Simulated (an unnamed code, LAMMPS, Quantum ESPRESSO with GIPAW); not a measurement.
# Si18N24: from melt to NMR spectrum, part 3 of 3

LAMMPS, the unnamed code and Quantum ESPRESSO with GIPAW; PBE.

So far. Step 3 (Electric field gradients): ELF in the ab plane at fractional z = 0.289, with atoms of Si and N within 0.2 Å of it. It is the smooth field of the valence electrons, not physical close to the nuclei.

## (5) Shieldings

Level of this step: DFT, PBE, plane-wave PAW (pslibrary 1.0.0 recipes), scalar-relativistic, GIPAW shieldings (Quantum ESPRESSO with GIPAW).

Linear response to a magnetic field of long wavelength gives the induced current, and from it the shielding tensor of every atom at once.

nmr.in reads:

```
&inputgipaw
  job = 'nmr'
  prefix = 'x'
  tmp_dir = './tmp/'
  restart_mode = 'from_scratch'
  verbosity = 'low'
  q_gipaw = 0.01
  spline_ps = .true.
  conv_threshold = 1.0d-12
  use_nmr_macroscopic_shape = .false.
  pawproj(1) = .true.
  pawproj(2) = .true.
/
```

The run is started by

```bash
$ mpirun -np 4 gipaw.x -in nmr.in > nmr.out
```

The program printed:

```text
[banner, memory and clock lines left out]
[a note of our patched build left out]

     Parallelizing q-star over 1 images

     IMPORTANT: XC functional enforced from input :
     Exchange-correlation= PBE
                           (   1   4   3   4   0   0   0)
     Any further DFT definition will be discarded
     Please, verify this is what you really want

     Check: negative core charge=   -0.000004
[...]
alpha_pv=     35.4776 eV

     spline_ps is .false., expect some extrapolation errors

     q-space interpolation up to    60.00 Rydberg

     GIPAW job: nmr
     NMR macroscopic correction: no
[...]
Computing the magnetic susceptibility     isolve=0    ethr=  0.1000E-11
     Starting from scratch
     k-point #    1 of     4      pool #  1
[...]
End of magnetic susceptibility calculation

     f-sum rule (1st term):
          -189.5725          0.0367         -0.0368
             0.0351       -189.5915         -0.0332
            -0.0394         -0.0307       -189.5590

     f-sum rule (2nd term):
            -3.0843         -0.0259          0.0315
            -0.0262         -3.0428          0.0208
             0.0322          0.0188         -3.0793

     f-sum rule (should be  -192.6692):
          -192.6568          0.0107         -0.0053
             0.0089       -192.6343         -0.0124
            -0.0072         -0.0119       -192.6383

[... susceptibilities left out ...]
     Contributions to the NMR chemical shifts: -------------------------------

     Macroscopic shape contribution in ppm:                    0.00
             0.0000          0.0000          0.0000
             0.0000          0.0000          0.0000
             0.0000          0.0000          0.0000

     Core contribution in ppm:

     Atom  1  Si  pos: (  0.284788  0.675823  0.823822)  core sigma:         837.79
     Atom  2  Si  pos: (  0.676222  0.603724  0.898357)  core sigma:         837.79
     Atom  3  Si  pos: (  0.436310  0.352517  0.669715)  core sigma:         837.79
     Atom  4  Si  pos: (  0.089276  0.326944  0.836546)  core sigma:         837.79
     Atom  5  Si  pos: (  0.378449  0.250308  0.285259)  core sigma:         837.79
[...]
Atom 18  Si  pos: (  0.221013  0.924842  0.251238)  core sigma:         837.79
     Atom 19  N   pos: (  0.483879  0.736000  0.933332)  core sigma:         235.78
     Atom 20  N   pos: (  0.279050  0.213220  0.770020)  core sigma:         235.78
     Atom 21  N   pos: (  0.131526  0.061727  0.470454)  core sigma:         235.78
     Atom 22  N   pos: (  0.348470  0.558972  0.636859)  core sigma:         235.78
     Atom 23  N   pos: (  1.016936  0.943401  0.122069)  core sigma:         235.78
[...]
Atom 42  N   pos: (  0.820185  0.700551  0.750960)  core sigma:         235.78

     Bare contribution in ppm:

     Atom  1  Si  pos: (  0.284788  0.675823  0.823822)  bare sigma:         -30.35
[...]
Atom  2  Si  pos: (  0.676222  0.603724  0.898357)  bare sigma:         -30.08
[...]
Atom  3  Si  pos: (  0.436310  0.352517  0.669715)  bare sigma:         -30.83
[...]
Atom  4  Si  pos: (  0.089276  0.326944  0.836546)  bare sigma:         -29.78
[...]
Atom  5  Si  pos: (  0.378449  0.250308  0.285259)  bare sigma:         -30.29
[...]
Atom 18  Si  pos: (  0.221013  0.924842  0.251238)  bare sigma:         -31.13
[...]
Atom 19  N   pos: (  0.483879  0.736000  0.933332)  bare sigma:           2.27
[...]
Atom 20  N   pos: (  0.279050  0.213220  0.770020)  bare sigma:           6.15
[...]
Atom 21  N   pos: (  0.131526  0.061727  0.470454)  bare sigma:           3.03
[...]
Atom 22  N   pos: (  0.348470  0.558972  0.636859)  bare sigma:           7.21
[...]
Atom 18  Si  pos: (  0.221013  0.924842  0.251238)  Total sigma:         369.83
[...]
Si     18    anisotropy:     32.74    eta:    0.9743
[...]
Atom 19  N   pos: (  0.483879  0.736000  0.933332)  Total sigma:         109.22
[...]
N      19    anisotropy:     14.99    eta:    0.8146
[...]
Atom 20  N   pos: (  0.279050  0.213220  0.770020)  Total sigma:         117.63
[...]
N      20    anisotropy:     27.85    eta:    0.6301
[...]
Atom 21  N   pos: (  0.131526  0.061727  0.470454)  Total sigma:         111.13
[...]
N      21    anisotropy:    -48.17    eta:    0.4114
[...]
Atom 22  N   pos: (  0.348470  0.558972  0.636859)  Total sigma:         120.00
[...]
N      22    anisotropy:    -31.43    eta:    0.8810
[...]
Atom 23  N   pos: (  1.016936  0.943401  0.122069)  Total sigma:         119.18
[...]
N      23    anisotropy:     27.21    eta:    0.6071
[...]
Atom 24  N   pos: (  0.172719  0.516052  0.951354)  Total sigma:         124.95
[...]
N      24    anisotropy:    -18.51    eta:    0.8519
[...]
Atom 25  N   pos: (  0.680511  0.929146  0.257134)  Total sigma:         111.34
[...]
N      25    anisotropy:     28.81    eta:    0.8500
[...]
Atom 26  N   pos: (  0.313125  0.717057  0.285893)  Total sigma:         121.46
[...]
N      26    anisotropy:     15.55    eta:    0.6815
[...]
Atom 27  N   pos: (  0.483734  0.408864  0.159160)  Total sigma:         117.11
[...]
N      27    anisotropy:     27.40    eta:    0.3247
[...]
Atom 28  N   pos: (  0.490645  0.228333  0.482720)  Total sigma:         130.67
[...]
N      28    anisotropy:     28.70    eta:    0.7190
[...]
Atom 29  N   pos: (  0.685614  0.101077 -0.010485)  Total sigma:         104.22
[...]
N      29    anisotropy:    -40.63    eta:    0.4546
[...]
Atom 30  N   pos: (  0.940121  0.230040  0.924840)  Total sigma:         122.24
[...]
N      30    anisotropy:    -23.07    eta:    0.7069
[...]
Atom 31  N   pos: (  0.157387  0.856191  0.749095)  Total sigma:         127.05
[...]
N      31    anisotropy:    -14.80    eta:    0.7740
[...]
Atom 32  N   pos: (  0.340730  0.056114  0.173275)  Total sigma:         123.57
[...]
N      32    anisotropy:    -32.94    eta:    0.5877
[...]
Atom 33  N   pos: (  0.643940  0.565081  0.437229)  Total sigma:         116.23
[...]
N      33    anisotropy:     39.13    eta:    0.2196
[...]
Atom 34  N   pos: (  0.468372  0.894486  0.557191)  Total sigma:         118.05
[...]
N      34    anisotropy:     29.29    eta:    0.5423
[...]
Atom 35  N   pos: (  0.942970  0.746625  0.441833)  Total sigma:         109.84
[...]
N      35    anisotropy:    -43.31    eta:    0.5979
[...]
Atom 36  N   pos: (  0.625554  0.391869  0.796337)  Total sigma:         117.48
[...]
N      36    anisotropy:    -22.81    eta:    0.7332
[...]
Atom 37  N   pos: (  0.839209  0.290055  0.276453)  Total sigma:         113.27
[...]
N      37    anisotropy:    -29.20    eta:    0.6854
[...]
Atom 38  N   pos: (  0.185414  0.368651  0.295616)  Total sigma:         105.31
[...]
N      38    anisotropy:     39.70    eta:    0.5313
[...]
Atom 39  N   pos: (  0.772936  0.056236  0.640261)  Total sigma:         111.49
[...]
N      39    anisotropy:     17.43    eta:    0.3955
[...]
Atom 40  N   pos: (  0.977853  0.404212  0.602440)  Total sigma:         113.71
[...]
N      40    anisotropy:    -22.77    eta:    0.3552
[...]
Atom 41  N   pos: (  0.795822  0.621912  0.104393)  Total sigma:         119.40
[...]
N      41    anisotropy:     29.12    eta:    0.5226
[...]
Atom 42  N   pos: (  0.820185  0.700551  0.750960)  Total sigma:         121.00
[...]
N      42    anisotropy:     14.78    eta:    0.6967
[...]
```

This build of gipaw.x prints that it isn't audited and that its numbers are no references by themselves.

The f-sum rule, a check on cutoff and mesh, is missed by at most 0.035 electrons on its diagonal, or 8.3e-4 an atom.

## (6) Sites, surroundings and shifts

A spectrum shows classes of sites and no single atoms, so each atom is labelled by its neighbours.

The shieldings hold no macroscopic shape term. Neighbours count within bond cut-offs, each next neighbour once, also across a shared edge; Qn counts bridges to any network cation, and angles are those at anions between two network cations; modifiers count anions within a fixed reach (Li 2.6, Na and Ca 3.0, Sr 3.2, Ba 3.4, K 3.45 Å to O), and bonds to H stay out of an anion's mean; (×n) marks like atoms. Qn is a tetrahedron with n bridging anions; a number in brackets is a coordination number. C_Q is for 14N.

| atom | surroundings | further | mean bond (Å) | σ_iso (ppm) | span (ppm) | C_Q (MHz) | η_Q |
| --- | --- | --- | --- | --- | --- | --- | --- |
| Si1 | SiN4 | next 8 Si (an anion bridges three) | 1.769 | 373.7 | 41.0 | - | - |
| Si2 | SiN4 | next 8 Si (an anion bridges three) | 1.778 | 379.6 | 35.7 | - | - |
| Si3 | SiN4 | next 8 Si (an anion bridges three) | 1.752 | 371.0 | 41.0 | - | - |
| Si4 | SiN4 | next 8 Si (an anion bridges three) | 1.777 | 380.2 | 39.6 | - | - |
| Si5 | SiN4 | next 7 Si (an anion bridges three) (a shared edge) | 1.731 | 380.2 | 50.7 | - | - |
| Si6 | SiN4 | next 7 Si (an anion bridges three) (a shared edge) | 1.741 | 382.2 | 90.8 | - | - |
| Si7 | SiN4 | next 8 Si (an anion bridges three) | 1.752 | 378.3 | 41.8 | - | - |
| Si8 | SiN4 | next 7 Si (an anion bridges three) (a shared edge) | 1.766 | 387.4 | 74.0 | - | - |
| Si9 | SiN4 | next 8 Si (an anion bridges three) | 1.751 | 375.1 | 43.1 | - | - |
| Si10 | SiN4 | next 7 Si (an anion bridges three) (a shared edge) | 1.759 | 381.1 | 50.4 | - | - |
| Si11 | SiN4 | next 7 Si (an anion bridges three) (a shared edge) | 1.748 | 378.0 | 58.1 | - | - |
| Si12 | SiN4 | next 8 Si (an anion bridges three) | 1.751 | 382.3 | 51.7 | - | - |
| Si13 | SiN4 | next 8 Si (an anion bridges three) | 1.754 | 374.6 | 43.7 | - | - |
| Si14 | SiN4 | next 8 Si (an anion bridges three) | 1.750 | 374.2 | 43.3 | - | - |
| Si15 | SiN4 | next 8 Si (an anion bridges three) | 1.757 | 379.7 | 63.5 | - | - |
| Si16 | SiN4 | next 8 Si (an anion bridges three) | 1.740 | 378.1 | 52.2 | - | - |
| Si17 | SiN4 | next 7 Si (an anion bridges three) (a shared edge) | 1.757 | 385.8 | 63.9 | - | - |
| Si18 | SiN4 | next 8 Si (an anion bridges three) | 1.749 | 369.8 | 43.4 | - | - |
| N19 | N on 3 (SiSiSi) | - | 1.786 | 109.2 | 19.1 | -3.01 | 0.18 |
| N20 | N on 3 (SiSiSi) | - | 1.758 | 117.6 | 33.7 | -2.45 | 0.07 |
| N21 | N on 3 (SiSiSi) | - | 1.760 | 111.1 | 54.8 | -2.41 | 0.37 |
| N22 | N on 3 (SiSiSi) | - | 1.735 | 120.0 | 40.7 | -2.40 | 0.08 |
| N23 | N on 3 (SiSiSi) | - | 1.754 | 119.2 | 32.7 | -2.64 | 0.36 |
| N24 | N on 3 (SiSiSi) | - | 1.775 | 124.9 | 23.8 | -2.95 | 0.18 |
| N25 | N on 3 (SiSiSi) | - | 1.749 | 111.3 | 37.0 | -2.39 | 0.67 |
| N26 | N on 3 (SiSiSi) | - | 1.752 | 121.5 | 19.1 | -2.81 | 0.16 |
| N27 | N on 3 (SiSiSi) | - | 1.746 | 117.1 | 30.4 | -2.37 | 0.47 |
| N28 | N on 3 (SiSiSi) | - | 1.740 | 130.7 | 35.6 | -2.91 | 0.28 |
| N29 | N on 3 (SiSiSi) | - | 1.751 | 104.2 | 46.8 | -2.12 | 0.64 |
| N30 | N on 3 (SiSiSi) | - | 1.753 | 122.2 | 28.5 | -2.33 | 0.64 |
| N31 | N on 3 (SiSiSi) | - | 1.766 | 127.0 | 18.6 | -2.87 | 0.32 |
| N32 | N on 3 (SiSiSi) | - | 1.734 | 123.6 | 39.4 | -2.29 | 0.20 |
| N33 | N on 3 (SiSiSi) | - | 1.746 | 116.2 | 42.0 | -2.98 | 0.55 |
| N34 | N on 3 (SiSiSi) | - | 1.744 | 118.1 | 34.6 | -2.31 | 0.42 |
| N35 | N on 3 (SiSiSi) | - | 1.757 | 109.8 | 51.9 | -2.50 | 0.56 |
| N36 | N on 3 (SiSiSi) | - | 1.778 | 117.5 | 28.4 | -2.68 | 0.78 |
| N37 | N on 3 (SiSiSi) | - | 1.760 | 113.3 | 35.9 | -2.94 | 0.33 |
| N38 | N on 3 (SiSiSi) | - | 1.740 | 105.3 | 46.7 | -1.93 | 0.70 |
| N39 | N on 3 (SiSiSi) | - | 1.749 | 111.5 | 19.7 | -2.84 | 0.20 |
| N40 | N on 3 (SiSiSi) | - | 1.767 | 113.7 | 25.5 | -2.80 | 0.46 |
| N41 | N on 3 (SiSiSi) | - | 1.766 | 119.4 | 34.2 | -2.86 | 0.32 |
| N42 | N on 3 (SiSiSi) | - | 1.742 | 121.0 | 18.2 | -2.26 | 0.68 |

Gathered by surroundings (P_Q = |C_Q| (1 + η²/3)^½):

| nucleus | surroundings | atoms | scale | mean (ppm) | range (ppm) | mean P_Q (MHz) |
| --- | --- | --- | --- | --- | --- | --- |
| 29Si | SiN4 | 18 | σ_iso | 378.4 | 369.8 to 387.4 | - |
| 15N | N on 3 (SiSiSi) | 24 | σ_iso | 116.9 | 104.2 to 130.7 | - |

## (7) What the settings change

One setting is changed on the same model to see how far the values hang on it.

Mean and r.m.s. change of σ_iso (ppm) by element against the run above.

| run | Si mean | Si r.m.s. | N mean | N r.m.s. |
| --- | --- | --- | --- | --- |
| GIPAW's own projectors | +0.5 | 0.5 | +0.4 | 0.4 |

## (8) What came out

| Quantity | Value |
| --- | --- |
| 29Si, SiN4 | 18 atoms, mean σ_iso 378.4 ppm |
| 15N, N on 3 (SiSiSi) | 24 atoms, mean σ_iso 116.9 ppm |

**Reading.** The 42 atoms fall into 2 classes of surroundings; 29Si covers σ_iso 369.8 to 387.4 ppm over SiN4. The cell shrank by 1.4 % in volume. With GIPAW's own projectors the shieldings of Si move most, by 0.5 ppm r.m.s. A cell this small, quenched at 100 K/ps, samples local units but gives no reliable shares of them. The k mesh (2×2×2, shifted) is coarse and was not converged for this cell.

[Banner, clock, file and message-heading lines were taken out of the pw.x and gipaw.x logs.]

[Logs are printed without paths, hosts, clocks, repeated set-up lines and the standing remarks that a program may print on its own settings, such as how far it seeks lower states.]

[Hosts, paths, dates, database ids (printed as entryN), source tags and the programs' standing remarks are cut or masked in the printed files.]

[Where a shifted k mesh is named, it is that of the shielding runs; field gradients and relaxations by the unnamed code can have run on the unshifted mesh.]

[This study's Quantum ESPRESSO runs used a patched development version (8.0dev).]
